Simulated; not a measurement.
## Al2SSe monolayer in a perpendicular field

Aim: how the Al2SSe monolayer screens a field along its normal, and what the field does to its bands. A positive field points along +c.

Method: plane-wave DFT, PBE-D3(BJ), built-in PAW, in the first sound run; inputs show where later runs differ.

## Step 1: Set-up

The cell holds 4 atoms: 1 Se, 2 Al and 1 S. Cell: a = 3.689 Å, b = 3.689 Å, c = 39.951 Å, α = 90.0°, β = 90.0°, γ = 120.0°. Vacuum lies along c.

As a file:

```cif
data_structure
_symmetry_space_group_name_H-M 'P 1'
_symmetry_Int_Tables_number 1
_cell_length_a 3.6894
_cell_length_b 3.6894
_cell_length_c 39.9509
_cell_angle_alpha 90.000
_cell_angle_beta 90.000
_cell_angle_gamma 120.000
_cell_volume 470.94
loop_
_atom_site_label
_atom_site_type_symbol
_atom_site_fract_x
_atom_site_fract_y
_atom_site_fract_z
_atom_site_occupancy
Se1 Se 0.33333 0.66667 0.44430 1
Al2 Al 0.00000 0.00000 0.47409 1
Al3 Al 0.00000 0.00000 0.53466 1
S4 S 0.33333 0.66667 0.55570 1
```

## Step 2: Relaxation

The starting cell is a guess, so the in-plane lattice and the atoms are relaxed first, with the slab cut off from its images along the normal.

input.yaml

```yaml
crystal:
  lattice:
    - [3.6894, 0.0, 0.0]
    - [-1.8447, 3.1951141247, 0.0]
    - [0.0, 0.0, 39.9508750211]
  atoms:
    - { symbol: Se, position: [0.3333333333, 0.6666666667, 0.4442956504] }
    - { symbol: Al, position: [0.0, 0.0, 0.4740851334] }
    - { symbol: Al, position: [0.0, 0.0, 0.5346595262] }
    - { symbol: S, position: [0.3333333333, 0.6666666667, 0.5557043496] }
  periodic: [true, true, false]
kpoints:
  mp_grid: { grid: [12, 12, 1] }
hamiltonian:
  xc: pbe
  dispersion: d3bj
scf:
  occupations: { method: fermi_dirac, width: 0.05 }
  convergence: { dr2_threshold: 1.0e-09 }
relax:
  f_tol: 0.004
  max_steps: 90
  cell: {}
output:
  write_potential: true
  write_density: true
  volumetric_format: npy
```

The run is started by

```sh
$ dft run input.yaml --threads 4 --pin off --max-ram 6144MiB --backend cpu --events-out ev --progress --plain --runs-dir out
```

Numbers of over 12 decimals in the logs are rounded to 6 here.

What it wrote:

```text
Warning: relax.cell: scf.convergence.dr2_threshold = 1e-9 eV is looser than the 1.91545388823e-10 eV advised for a relaxation that steers and ends on the stress (1e-10 eV for each atom of the cell: 4, times the square of relax.cell.stress_2d_tol = 0.05 N/m over 14.5 Å (the atoms' height at the walk's start and 5 Å past either face), 3.460e-2 GPa, over a crystal's default 0.05). What an SCF threshold leaves in a stress goes as its square root, and in the free energy as the threshold itself, and one threshold admits the most on a small cell: [figures from the program's tests cut] Set scf.convergence.dr2_threshold to 1.91545388823e-10 eV or tighter. [rest of the remark cut]
Engine: dft, x86_64-unknown-linux-gnu
Pseudopotentials: kind: paw
Pseudopotential: Se, paw, valence charge 16, recommended cutoff 420 eV (normal), Se.paw
Pseudopotential: Al, paw, valence charge 3, recommended cutoff 420 eV (normal), Al.paw
Pseudopotential: S, paw, valence charge 6, recommended cutoff 420 eV (normal), S.paw
Functional definition: PBE
  parameter kappa = 0.804
  parameter beta = 0.066725
  exchange = pbe_x(kappa = kappa, mu = beta*pi^2/3)
  correlation = pbe_c(beta = beta)
Crystal: 4 atoms, lattice volume = 470.943 Å³
Basis set: ecut = 420 eV, 9217 PW (Γ), exchange–correlation on 50×50×540 points (8 copies of the dense FFT grid, shifted against one another)
Bands: 18, of which v1, the nominal top of the filled ones, is band 14 counted from 1 (13 counted from 0)
Symmetry: 6 space group operations
Space group: P3m1 (ITA 156), of the structure as read, at distance tolerance 7.8e-5 Å
k-points: 19 of 144 (time reversal used)
Non-local potential: Se, projectors of the file, l = 0: 2, l = 1: 2, l = 2: 3, l = 3: 1
Non-local potential: Al, projectors of the file, l = 0: 2, l = 1: 2, l = 2: 1
Non-local potential: S, projectors of the file, l = 0: 2, l = 1: 2, l = 2: 2
PAW form: soft (Blöchl's): semilocal exchange-correlation on the pseudo side does not see the compensation charge
PAW one-centre angular grid: Se, 590 points (default); XC on 64 Gauss nodes
PAW one-centre angular grid: Al, 110 points (default); XC on 64 Gauss nodes
PAW one-centre angular grid: S, 110 points (default); XC on 64 Gauss nodes
Initial density: superposition of atomic densities (neutral atoms: chi_scale 0, normalization atom), corrected by the library's trained network
Initial wavefunctions: pseudopotential atomic-orbital guess
Functional: x = pbe(κ = 0.804, μ = 0.219515), c = pbe(β = 0.066725)
SCF iter   1: F=—  HF=-7449.945703 eV  |F-HF|=—  |Δ(HF+E_count)|=         —  Δρ=1.07e-3  dr2=1.51e-2  ethr=1.77e-3  ⟨swp⟩=13.7  Hψ=3058  notcnv=0
preconditioner: auto → Resta (q_TF=auto, 1.704 Å⁻¹)  ε∞=1.6  [insulator: Δε(μ)=1.632 eV  Ē_g=9.251 eV  σ=0.050 eV  W_gap=1.00  n_scr=20 (ndim 8)  ℏωp=7.3 eV  f_vac=0.782  D(μ)=0.00/eV (n_scr^D=0)  ε∞_Penn≈1.6  vacuum switching on, ρ_ref=6.2e-3 e/Å³]
SCF iter   2: F=—  HF=-7449.943498 eV  |F-HF|=—  |Δ(HF+E_count)|=   2.20e-3  Δρ=4.56e-4  dr2=3.08e-3  ethr=5.38e-5  ⟨swp⟩=3.6  Hψ=879  notcnv=0
SCF iter   3: F=—  HF=-7449.943418 eV  |F-HF|=—  |Δ(HF+E_count)|=   8.01e-5  Δρ=2.52e-4  dr2=4.79e-4  ethr=1.10e-5  ⟨swp⟩=2.2  Hψ=498  notcnv=0
SCF iter   4: F=—  HF=-7449.943939 eV  |F-HF|=—  |Δ(HF+E_count)|=   5.21e-4  Δρ=1.42e-4  dr2=5.63e-4  ethr=1.71e-6  ⟨swp⟩=2.6  Hψ=560  notcnv=0
SCF iter   5: F=—  HF=-7449.943959 eV  |F-HF|=—  |Δ(HF+E_count)|=   1.96e-5  Δρ=5.56e-5  dr2=1.33e-5  ethr=1.71e-6  ⟨swp⟩=2.5  Hψ=441  notcnv=0
SCF iter   6: F=—  HF=-7449.943961 eV  |F-HF|=—  |Δ(HF+E_count)|=   2.28e-6  Δρ=1.42e-5  dr2=1.52e-6  ethr=4.75e-8  ⟨swp⟩=3.1  Hψ=679  notcnv=0
SCF iter   7: F=—  HF=-7449.943970 eV  |F-HF|=—  |Δ(HF+E_count)|=   9.12e-6  Δρ=4.03e-6  dr2=7.25e-8  ethr=5.43e-9  ⟨swp⟩=2.9  Hψ=611  notcnv=0
SCF iter   8: F=—  HF=-7449.943970 eV  |F-HF|=—  |Δ(HF+E_count)|=   2.87e-7  Δρ=1.37e-6  dr2=8.70e-9  ethr=2.59e-10  ⟨swp⟩=3.2  Hψ=689  notcnv=0
SCF iter   9: F=-7449.943970 eV  HF=-7449.943970 eV  |F-HF|=7.19e-10  |Δ(HF+E_count)|=   5.92e-8  Δρ=2.21e-7  dr2=3.48e-10  ethr=3.57e-12  ⟨swp⟩=9.9  Hψ=2785  notcnv=0
SCF 1 converged in 9 iterations: F = -7449.943970 eV  dr2 = 3.48e-10
  greatest PAW one-centre occupation: 1.000 electrons in one spin orbital (limit 2), on the Se atom at site 0 (counted from 0), in its partial waves of l = 2
relax step   1: F+E_penalty+E_count = -7449.94397036 eV  Δ(F+E_penalty+E_count) = +0.000e0 eV  max|allowed force component| = 1.222e0 eV/Å  Δτ_max = 0.0000 Å  P = +0.801 N/m  Ω = 470.943 Å³  fix = [c, alpha, beta]  reactions: c +0.000 N/m  (9 SCF iters, accepted)
Crystal: 4 atoms, lattice volume = 462.199 Å³
Basis set: ecut = 420 eV, 8857 PW (Γ), exchange–correlation on 50×50×540 points (8 copies of the dense FFT grid, shifted against one another)
Initial density: handed on by an earlier stage of this run
Initial wavefunctions: those handed on with the density
iter 1 solved again at ethr=5.63e-4 eV; its pass at ethr=3.10e-3 eV (dr2=1.58e-1 eV) is discarded
SCF iter   1: F=—  HF=-7450.167697 eV  |F-HF|=—  |Δ(HF+E_count)|=         —  Δρ=3.77e-3  dr2=1.48e-1  ethr=5.63e-4  ⟨swp⟩=1.7  Hψ=3303  notcnv=0
preconditioner: auto → Resta (q_TF=auto, 1.710 Å⁻¹)  ε∞=1.6  [insulator: Δε(μ)=1.965 eV  Ē_g=9.191 eV  σ=0.050 eV  W_gap=1.00  n_scr=20 (ndim 8)  ℏωp=7.3 eV  f_vac=0.774  D(μ)=0.00/eV (n_scr^D=0)  ε∞_Penn≈1.6  vacuum switching on, ρ_ref=6.1e-3 e/Å³]
SCF iter   2: F=—  HF=-7450.147337 eV  |F-HF|=—  |Δ(HF+E_count)|=   2.04e-2  Δρ=1.98e-3  dr2=5.34e-2  ethr=5.29e-4  ⟨swp⟩=4.5  Hψ=834  notcnv=0  defer=1
SCF iter   3: F=—  HF=-7450.139061 eV  |F-HF|=—  |Δ(HF+E_count)|=   8.28e-3  Δρ=1.14e-3  dr2=8.46e-3  ethr=1.91e-4  ⟨swp⟩=4.1  Hψ=695  notcnv=0
SCF iter   4: F=—  HF=-7450.140047 eV  |F-HF|=—  |Δ(HF+E_count)|=   9.86e-4  Δρ=6.65e-4  dr2=1.02e-2  ethr=3.02e-5  ⟨swp⟩=2.9  Hψ=678  notcnv=0
SCF iter   5: F=—  HF=-7450.138726 eV  |F-HF|=—  |Δ(HF+E_count)|=   1.32e-3  Δρ=2.03e-4  dr2=2.38e-4  ethr=3.02e-5  ⟨swp⟩=2.2  Hψ=472  notcnv=0
SCF iter   6: F=—  HF=-7450.138725 eV  |F-HF|=—  |Δ(HF+E_count)|=   1.47e-6  Δρ=8.17e-5  dr2=8.10e-5  ethr=8.52e-7  ⟨swp⟩=2.8  Hψ=694  notcnv=0
SCF iter   7: F=—  HF=-7450.138636 eV  |F-HF|=—  |Δ(HF+E_count)|=   8.92e-5  Δρ=3.15e-5  dr2=9.06e-6  ethr=2.89e-7  ⟨swp⟩=2.5  Hψ=508  notcnv=0
SCF iter   8: F=—  HF=-7450.138633 eV  |F-HF|=—  |Δ(HF+E_count)|=   2.70e-6  Δρ=5.44e-6  dr2=2.80e-7  ethr=3.24e-8  ⟨swp⟩=2.9  Hψ=569  notcnv=0
SCF iter   9: F=—  HF=-7450.138643 eV  |F-HF|=—  |Δ(HF+E_count)|=   1.04e-5  Δρ=8.37e-7  dr2=4.35e-9  ethr=1.00e-9  ⟨swp⟩=3.3  Hψ=668  notcnv=0
[...]
preconditioner: auto → Resta (q_TF=auto, 1.712 Å⁻¹)  ε∞=1.6  [insulator: Δε(μ)=2.061 eV  Ē_g=9.142 eV  σ=0.050 eV  W_gap=1.00  n_scr=20 (ndim 8)  ℏωp=7.4 eV  f_vac=0.774  D(μ)=0.00/eV (n_scr^D=0)  ε∞_Penn≈1.6  vacuum switching on, ρ_ref=6.1e-3 e/Å³]
SCF iter   2: F=—  HF=-7450.143166 eV  |F-HF|=—  |Δ(HF+E_count)|=   5.00e-4  Δρ=3.90e-4  dr2=3.33e-3  ethr=1.53e-5  ⟨swp⟩=2.7  Hψ=537  notcnv=0
SCF iter   3: F=—  HF=-7450.142714 eV  |F-HF|=—  |Δ(HF+E_count)|=   4.52e-4  Δρ=1.94e-4  dr2=3.81e-4  ethr=1.19e-5  ⟨swp⟩=2.0  Hψ=420  notcnv=0
SCF iter   4: F=—  HF=-7450.142682 eV  |F-HF|=—  |Δ(HF+E_count)|=   3.16e-5  Δρ=1.05e-4  dr2=1.42e-4  ethr=1.36e-6  ⟨swp⟩=2.4  Hψ=595  notcnv=0
SCF iter   5: F=—  HF=-7450.142664 eV  |F-HF|=—  |Δ(HF+E_count)|=   1.87e-5  Δρ=3.06e-5  dr2=3.76e-6  ethr=5.06e-7  ⟨swp⟩=2.3  Hψ=460  notcnv=0
SCF iter   6: F=—  HF=-7450.142575 eV  |F-HF|=—  |Δ(HF+E_count)|=   8.82e-5  Δρ=6.72e-6  dr2=6.93e-7  ethr=1.34e-8  ⟨swp⟩=3.1  Hψ=631  notcnv=0
SCF iter   7: F=—  HF=-7450.142587 eV  |F-HF|=—  |Δ(HF+E_count)|=   1.10e-5  Δρ=2.23e-6  dr2=4.24e-8  ethr=2.47e-9  ⟨swp⟩=2.3  Hψ=490  notcnv=0
SCF iter   8: F=—  HF=-7450.142587 eV  |F-HF|=—  |Δ(HF+E_count)|=   1.15e-8  Δρ=4.71e-7  dr2=1.32e-9  ethr=1.51e-10  ⟨swp⟩=3.5  Hψ=765  notcnv=0
SCF iter   9: F=-7450.142587 eV  HF=-7450.142587 eV  |F-HF|=1.36e-11  |Δ(HF+E_count)|=  9.34e-10  Δρ=1.62e-7  dr2=2.77e-10  ethr=3.57e-12  ⟨swp⟩=10.4  Hψ=2307  notcnv=0
SCF 3 converged in 9 iterations: F = -7450.142587 eV  dr2 = 2.77e-10
relax step   3: F+E_penalty+E_count = -7450.14258652 eV  Δ(F+E_penalty+E_count) = -3.943e-3 eV  max|allowed force component| = 6.541e-2 eV/Å  Δτ_max = 0.0310 Å  P = -0.105 N/m  Ω = 458.852 Å³  energy of the carried Pulay correction = +3.379e-4 eV  fix = [c, alpha, beta]  reactions: c -0.000 N/m  (9 SCF iters, accepted)
[...]
relax step   4: F+E_penalty+E_count = -7450.14275122 eV  Δ(F+E_penalty+E_count) = -1.647e-4 eV  max|allowed force component| = 1.294e-2 eV/Å  Δτ_max = 0.0024 Å  P = -0.041 N/m  Ω = 458.704 Å³  energy of the carried Pulay correction = +3.420e-4 eV  fix = [c, alpha, beta]  reactions: c -0.000 N/m  (7 SCF iters, accepted)
[...]
relax step   5: F+E_penalty+E_count = -7450.14277331 eV  Δ(F+E_penalty+E_count) = -2.209e-5 eV  max|allowed force component| = 4.375e-3 eV/Å  Δτ_max = 0.0012 Å  P = -0.001 N/m  Ω = 458.381 Å³  energy of the carried Pulay correction = +3.512e-4 eV  fix = [c, alpha, beta]  reactions: c -0.000 N/m  (6 SCF iters, accepted)
[...]
relax step   6: F+E_penalty+E_count = -7450.14277361 eV  Δ(F+E_penalty+E_count) = -3.025e-7 eV  max|allowed force component| = 1.342e-3 eV/Å  Δτ_max = 0.0004 Å  P = +0.002 N/m  Ω = 458.399 Å³  energy of the carried Pulay correction = +3.507e-4 eV  fix = [c, alpha, beta]  reactions: c +0.000 N/m  (5 SCF iters, accepted)
Initial wavefunctions: pseudopotential atomic-orbital guess (no wavefunctions were taken with the density)
iter 1 solved again at ethr=6.60e-7 eV; its pass at ethr=3.10e-3 eV (dr2=1.85e-4 eV) is discarded
SCF iter   1: F=—  HF=-7450.142561 eV  |F-HF|=—  |Δ(HF+E_count)|=         —  Δρ=6.18e-6  dr2=3.18e-8  ethr=6.60e-7  ⟨swp⟩=5.0  Hψ=4221  notcnv=0
eigensolver tolerance schedule: the retry pair's looser diagonalisation over-reported the residual by 5819.10 of it (diagonalisation noise at an unbounded share of the residual, at the tolerance the schedule requests for it); recorded, not acted on — ethr = c·dr2/N_el stays at c = 1.0e-1
preconditioner: auto → Resta (q_TF=auto, 1.712 Å⁻¹)  ε∞=1.6  [insulator: Δε(μ)=2.065 eV  Ē_g=9.142 eV  σ=0.050 eV  W_gap=1.00  n_scr=20 (ndim 8)  ℏωp=7.4 eV  f_vac=0.775  D(μ)=0.00/eV (n_scr^D=0)  ε∞_Penn≈1.6  vacuum switching on, ρ_ref=6.1e-3 e/Å³]
SCF iter   2: F=—  HF=-7450.142481 eV  |F-HF|=—  |Δ(HF+E_count)|=   7.93e-5  Δρ=3.06e-6  dr2=1.33e-8  ethr=1.13e-10  ⟨swp⟩=5.0  Hψ=1133  notcnv=0
SCF iter   3: F=—  HF=-7450.142481 eV  |F-HF|=—  |Δ(HF+E_count)|=   6.68e-8  Δρ=1.33e-6  dr2=1.41e-8  ethr=4.76e-11  ⟨swp⟩=2.1  Hψ=609  notcnv=0
SCF iter   4: F=—  HF=-7450.142481 eV  |F-HF|=—  |Δ(HF+E_count)|=   9.71e-9  Δρ=5.69e-7  dr2=5.18e-9  ethr=4.76e-11  ⟨swp⟩=2.8  Hψ=491  notcnv=0
SCF iter   5: F=-7450.142481 eV  HF=-7450.142481 eV  |F-HF|=7.10e-10  |Δ(HF+E_count)|=  6.65e-10  Δρ=2.82e-7  dr2=1.61e-10  ethr=3.57e-12  ⟨swp⟩=13.5  Hψ=2924  notcnv=0
SCF 7 converged in 5 iterations: F = -7450.142481 eV  dr2 = 1.61e-10
relax step   7: F+E_penalty+E_count = -7450.14248132 eV  Δ(F+E_penalty+E_count) = +2.923e-4 eV  max|allowed force component| = 1.355e-3 eV/Å  Δτ_max = 0.0000 Å  P = -0.003 N/m  Ω = 458.399 Å³  fix = [c, alpha, beta]  reactions: c -0.000 N/m  stress off target by 2.85e-3 N/m on what of the cell is left free  SCF on the basis re-selected at this cell (its energy is not comparable with the rows above)  (5 SCF iters)
basis re-selected at this cell: Δ(F+E_penalty+E_count) = +2.923e-4 eV, ΔP = -0.005 N/m vs the last step (what re-selecting the basis moved, of the pressure what is left beyond the Pulay correction that the steps carried, after the strain that the cell walked since its last selection, with what the two solves' SCF thresholds leave and, on support functions, any second-order correction that the steps lacked; it is no m [...]
SCF converged after 5 iterations
Free energy (F): -7450.142481 eV
Harris-Foulkes:  -7450.142481 eV  (|F-HF|=7.10e-10)
Internal energy: -7450.142481 eV  (E = F + TS)
E sigma→0 (E₀):  -7450.142481 eV
Fermi energy:    -4.963455 eV
--- Per-component energies (eV) ---
  E_band       = -721.163532
  E_kinetic    = 271.247152
  E_local      = -50168.179642  (includes V_loc(G=0)·N_el)
  E_nonlocal   = -546.863262
  E_hartree    = 24879.225536
  E_xc         = -280.622346
  E_vxc        = -243.196693  (∫ρ·V_xc dr)
  E_paw        = -3446.002271  (= ΣΔE_a)
  E_vpaw       = 207.378161  (= ΣTr[D̂ρ^β])
  E_aug_tail   = -0.000585  (compensation charges beyond the density's cutoff)
  E_ewald      = 21841.907555
  E_disp       = -0.854618  (pairwise vdW)
  E_smearing   = -0.000000  (= −TS)
  E_closure    = -0.000000  (closes the sum)
  Σ components = -7450.142481   (vs F -7450.142481, Δ=0.00e0)
--- Forces (eV/Å), atoms counted from 1 ---
  atom   1  Se     0.00000000    -0.00000000    -0.00128458
  atom   2  Al     0.00000000     0.00000000     0.00135418
  atom   3  Al     0.00000000     0.00000000    -0.00039695
  atom   4  S     -0.00000000    -0.00000000     0.00032443
  max |Σ_I F_I| component: 2.91e-6 eV/Å
--- 2D stress c σ (N/m, compression-positive) ---
       -0.002853       0.000000      -0.000000
       -0.000000      -0.002853       0.000000
       -0.000000       0.000000      -0.000000
  P = ½ c Tr σ = -0.0029 N/m
--- Band table (eV; the first three rows and the last of 19) ---
  k-point 0: bands = [... 10 lower, -7.5006, -6.2520, -6.2520, -6.2486, -2.8209, -1.8700, -0.6240, -0.6240]
  k-point 1: bands = [... 10 lower, -7.5833, -6.8109, -6.3640, -6.1524, -2.4492, -1.4900 (-1.4900°), -0.9508, -0.4773]
  k-point 2: bands = [... 10 lower, -7.8357, -7.7929, -6.6405, -6.0691, -2.1130, -1.7441, -0.5484, -0.4573]
  k-point 18: bands = [... 10 lower, -9.6786, -8.2528, -7.5372, -6.8344, -3.9297, -1.6557, -1.4352, -0.6272]
  ° read free of the cell's end (the report's vacuum.weakly_bound_levels)
--- Relaxed structure (6 steps of the walk, 6 accepted, 1 SCFs on fresh bases) ---
  F+E_penalty+E_count = -7450.14248132 eV   max|allowed force component| = 1.355e-3 eV/Å   (the final SCF, on the basis selected at the relaxed cell)
  cell:  # Å, volume = 458.3994 Å³
    - [3.639934, 0.0, 0]
    - [-1.819967, 3.152276, 0]
    - [0, 0, 39.9508750211]
  atoms:
    - { symbol: Se, position: [0.333333, 0.666667, 0.440706] }
    - { symbol: Al, position: [0, -3.7007434155248937e-17, 0.471193] }
    - { symbol: Al, position: [0, -3.7007434155248937e-17, 0.535530] }
    - { symbol: S, position: [0.333333, 0.666667, 0.561316] }
```

It took 25 s on 4 threads of Intel Xeon Platinum 8375C at 2.90GHz (Ice Lake), shared host; peak memory 0.82 GiB.

Step by step:

```
step  energy less that of the first step (eV)  largest force component (eV/Å)  volume (Å³)
   1                                   0.0000                          1.2222       470.94
   2                                  -0.1947                          0.1690       462.20
   3                                  -0.1986                          0.0654       458.85
   4                                  -0.1988                          0.0129       458.70
   5                                  -0.1988                          0.0044       458.38
   6                                  -0.1988                          0.0013       458.40
  7*                                  -0.1985                          0.0014       458.40
```

Relaxation steps marked * repeat the geometry before them on a plane-wave basis chosen anew for their cell, so energy and pressure can jump there.

Forces are held to the 6 operations that the run works with; a distortion that breaks them can't arise in this run.

```
cell as run  before  after  change
      a (Å)   3.689  3.640  -1.3 %
      b (Å)   3.689  3.640  -1.3 %
```

The atoms that moved most (Å, along periodic axes as changes of fractional coordinates times the final cell, across vacuum about the mean position):

```
atom     dx     dy      dz  length
  S4  0.000  0.000   0.224   0.224
 Se1  0.000  0.000  -0.143   0.143
 Al2  0.000  0.000  -0.116   0.116
 Al3  0.000  0.000   0.035   0.035
```

The relaxed structure:

```cif
data_structure
_symmetry_space_group_name_H-M 'P 1'
_symmetry_Int_Tables_number 1
_cell_length_a 3.6399
_cell_length_b 3.6399
_cell_length_c 39.9509
_cell_angle_alpha 90.000
_cell_angle_beta 90.000
_cell_angle_gamma 120.000
_cell_volume 458.40
loop_
_atom_site_label
_atom_site_type_symbol
_atom_site_fract_x
_atom_site_fract_y
_atom_site_fract_z
_atom_site_occupancy
Se1 Se 0.33333 0.66667 0.44071 1
Al2 Al 0.00000 0.00000 0.47119 1
Al3 Al 0.00000 0.00000 0.53553 1
S4 S 0.33333 0.66667 0.56132 1
```

This step gave:

```
gap on the k-mesh : 2.065 eV
```

The lattice constant a goes from 3.689 to 3.640 Å.

[end of part 1 of 4]

[Logs are printed without paths, hosts, clocks, repeated set-up lines and the standing remarks that a program may print on its own settings, such as how far it seeks lower states.]

[Hosts, paths, dates, database ids (printed as entryN), source tags and the programs' standing remarks are cut or masked in the printed files.]

[Maps of the electrostatic potential energy from the program leave out the sawtooth potential of an applied field or a dipole correction, so their vacuum need not be flat; planar profiles and work functions include it.]
